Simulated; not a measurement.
# One crystal, many levels of theory: MoSi2N4/MoSi2N4 (MoSi2N4 type multilayer), part 2 of 2

Wanted: a ladder of band gaps for MoSi2N4/MoSi2N4 (MoSi2N4 type multilayer), from density functionals to G0W0.

Density functionals, hybrids and G0W0, plane waves, PAW. Known limits of the many-body steps: finite bands, screening cutoff and k mesh; no spin-orbit coupling in G0W0; screening cutoff under 40 eV in some runs.

So far. Step 3 (PBEsol+SOC on the 9×9×1 mesh): Over mesh and listed points the gap is 1.675 eV, from k = Γ to k = (0.333, 0.333, 0.000). The least direct gap found is 2.076 eV, at k = (0.333, 0.333, 0.000). PBEsol+SOC against PBEsol: 1.675 − 1.677 = −0.002 eV, with the same mesh, set of files (read in its fully relativistic form for the spin-orbit run) and cutoff, and both edges at the same k points.

## 5. G0W0@PBEsol, 6×6×1 mesh, 277 empty bands, screening to 45 eV

G0W0 replaces the xc potential by a self-energy built once from the orbitals of the start. Levels are corrected in the window of bands that the input names, at points of the mesh.

This step: G0W0 on PBEsol, plane waves, PAW.

Contents of input.yaml:

```yaml
crystal:
  lattice:
    - [2.8791578007, 0.0, 0.0]
    - [-1.4395789003, 2.4934237969, 0.0]
    - [0.0, 0.0, 56.4]
  atoms:
    - { symbol: Mo, position: [0.0, 0.0, 0.41474025] }
    - { symbol: "N", position: [0.3333333333, 0.6666666667, 0.4365931305] }
    - { symbol: "N", position: [0.3333333333, 0.6666666667, 0.3928692636] }
    - { symbol: Si, position: [0.3333333333, 0.6666666667, 0.4673304394] }
    - { symbol: Si, position: [0.3333333333, 0.6666666667, 0.3621036953] }
    - { symbol: "N", position: [0.6666666667, 0.3333333333, 0.4762082946] }
    - { symbol: "N", position: [0.6666666667, 0.3333333333, 0.3530384025] }
    - { symbol: Mo, position: [0.0, 0.0, 0.58525975] }
    - { symbol: "N", position: [0.6666666667, 0.3333333333, 0.6071307364] }
    - { symbol: "N", position: [0.6666666667, 0.3333333333, 0.5634068695] }
    - { symbol: Si, position: [0.6666666667, 0.3333333333, 0.6378963047] }
    - { symbol: Si, position: [0.6666666667, 0.3333333333, 0.5326695606] }
    - { symbol: "N", position: [0.3333333333, 0.6666666667, 0.6469615975] }
    - { symbol: "N", position: [0.3333333333, 0.6666666667, 0.5237917054] }
  periodic: [true, true, false]
kpoints:
  mp_grid: { grid: [6, 6, 1] }
hamiltonian:
  xc: pbesol
scf:
  occupations: { method: fixed }
  convergence: { dr2_threshold: 1.0e-10 }
gw:
  n_empty_bands: 277
  ecut_chi: 45.0
  qp_bands: [v4, c4]
  qp_kpoints: band_edges
  screening: { model: contour_deformation }
```

Run with:

```console
$ dft run input.yaml --threads 4 --pin off --max-ram 17510MiB --backend cpu --events-out ev --progress --plain --runs-dir out
```

Numbers of over 12 decimals in the logs are rounded to 6 here.

What it wrote:

```text
[...]
Crystal: 14 atoms, lattice volume = 404.893 Å³
Basis set: ecut = 420 eV, 7917 PW (Γ)
Bands: 56, of which v1, the nominal top of the filled ones, is band 42 counted from 1 (41 counted from 0)
Symmetry: 12 space group operations
[...]
k-points: 7 of 36
[...]
0    46     -2.5572   -15.1758    -3.7080   -20.2040  0.7598    -1.1889    -1.2369  root
[...]
6    43     -3.6478   -17.1377    -3.1464   -21.5657  0.7634    -2.3287    -2.3663  root
     6    44     -3.6478   -17.1377    -3.1464   -21.5657  0.7634    -2.3287    -2.3663  root
     6    45     -1.2097   -15.9851    -4.9566   -22.2612  0.7372     0.1817     0.1098  root
     6    46     -1.2097   -15.9851    -4.9566   -22.2612  0.7372     0.1817     0.1098  root
[key lines of the parts left out:]
SCF converged after 13 iterations
Free energy (F): -15323.763556 eV
Fermi energy:    -5.324811 eV
```

It took 2.7 min on 4 threads of Arm Neoverse V1, shared host; peak memory 2.1 GiB.

Numbers from this step:

| Item | Value |
| --- | --- |
| bands summed | 319 |
| plane waves in the screening matrix | 307 |
| G0W0 gap over the corrected points | 2.472 eV |
| k of the valence top | 0, 0, 0 |
| k of the conduction bottom | 0.3333, 0.3333, 0 |
| starting gap on the mesh | 1.677 eV |
| Z at the valence top | 0.7685 |
| Z at the conduction bottom | 0.7634 |
| least direct G0W0 gap over the corrected points | 2.876 eV |

Over 6 of 7 irreducible mesh points the G0W0 gap is 2.472 eV, from k = Γ to k = (0.333, 0.333, 0.000). The PBEsol gap of this run on the mesh is 1.677 eV. The two states that bound the G0W0 gap lie that far apart at the start, so the correction of the gap is 2.472 − 1.677 = +0.795 eV.

## 6. Gap and time by level

Each gap is the least one over the points named; times are wall times on shared hosts, not benchmarks. A G0W0 time includes the run's own self-consistent start. Runs with listed points see these and the mesh alone, so an edge that moves elsewhere is missed. Rows marked * are further runs, not shown as steps, whose inputs differ from the G0W0 step on the same start in the columns given; solver thresholds can differ too. Rows marked ? have an edge level that the program doubts.

| level | mesh | files, cutoff | bands summed, screening | points | gap (eV) | valence top | conduction bottom | least direct gap (eV) | time |
| --- | --- | --- | --- | --- | --- | --- | --- | --- | --- |
| PBEsol | 9×9×1 | soft_2 PAW, 420 eV | - | mesh and path | 1.677 | Γ | (0.333, 0.333, 0.000) | 2.143 | 15 s |
| PBEsol+SOC | 9×9×1 | soft_2 PAW, 420 eV | - | mesh and listed points | 1.675 | Γ | (0.333, 0.333, 0.000) | 2.076 | 96 s |
| HSE06 | 6×6×1 | soft_2 PAW, 420 eV | - | mesh and listed points | 2.252 | Γ | (0.333, 0.333, 0.000) | 2.643 | 2.5 min |
| G0W0@PBEsol*? | 6×6×1 | soft_2 PAW, 420 eV | 156, 25 eV | 6 of 7 irreducible mesh points | 2.498 | Γ | (0.333, 0.333, 0.000) | 2.858 | 75 s |
| G0W0@PBEsol | 6×6×1 | soft_2 PAW, 420 eV | 319, 45 eV | 6 of 7 irreducible mesh points | 2.472 | Γ | (0.333, 0.333, 0.000) | 2.876 | 2.7 min |

## 7. Results

* PBEsol, over mesh and path: 1.677 eV
* PBEsol+SOC, over mesh and listed points: 1.675 eV
* HSE06, over mesh and listed points: 2.252 eV
* G0W0@PBEsol (319 bands, 6×6×1), over 6 of 7 irreducible mesh points: 2.472 eV
* known limits: finite bands, screening cutoff and k mesh; no spin-orbit coupling in G0W0; screening cutoff under 40 eV in some runs

**Reading.** The rows run from 1.675 eV (PBEsol+SOC) to 2.498 eV (G0W0@PBEsol (156 bands, 6×6×1)). They differ in mesh, bands and screening cutoff of G0W0 and the points over which the gap was sought as well as in level, so only pairs that share these are like for like. PBEsol+SOC against PBEsol: 1.675 − 1.677 = −0.002 eV, with the same mesh, set of files (read in its fully relativistic form for the spin-orbit run) and cutoff, and both edges at the same k points. The spin-orbit run sees mesh and listed points alone, so its gap is an upper bound: the coupling can move an edge off these points, and the change over the zone, its sign included where it is small, is not known. G0W0@PBEsol (319 bands, 6×6×1) moves the gap of its own start on the mesh by 2.472 − 1.677 = +0.795 eV, between the same two levels. Both edges that PBEsol shows over mesh and path lie at k points where levels were corrected. Levels at other points were not corrected, so a lower G0W0 gap elsewhere in the zone is not ruled out. What spin-orbit coupling does to the G0W0 levels was not computed, so no sum with the G0W0 gap is formed. For G0W0@PBEsol: from 156 bands and 25 eV to 319 bands and 45 eV the gap moves by 2.472 − 2.498 = −0.026 eV; bands and screening cutoff rise together, so their parts are not told apart. Two runs can't test a law of convergence, so the limit is not known. The G0W0 runs are scalar-relativistic. No pair of G0W0 runs that differ in the mesh alone is shown (6×6×1 is a supercell whose nearest images lie 17 Å apart), so the error from the mesh is not known here. G0W0 is shown with one set of atomic data (soft_2 PAW), so the error from the files is not known here. A screening cutoff under 40 eV is crude: G0W0@PBEsol with 156 bands at 25 eV.

[Paths, hosts, dates, memory and timing lines, banners, echoed tables and standing remarks are left out of the program output.]

[Logs are printed without paths, hosts, clocks, repeated set-up lines and the standing remarks that a program may print on its own settings, such as how far it seeks lower states.]

[Runs of the session that timed out or met a known fault of the program may be left out.]

[Cells called generated may have been cut or substituted from an entry of the Crystallography Open Database or the Materials Project.]

[Hosts, paths, dates, database ids (printed as entryN), source tags and the programs' standing remarks are cut or masked in the printed files.]
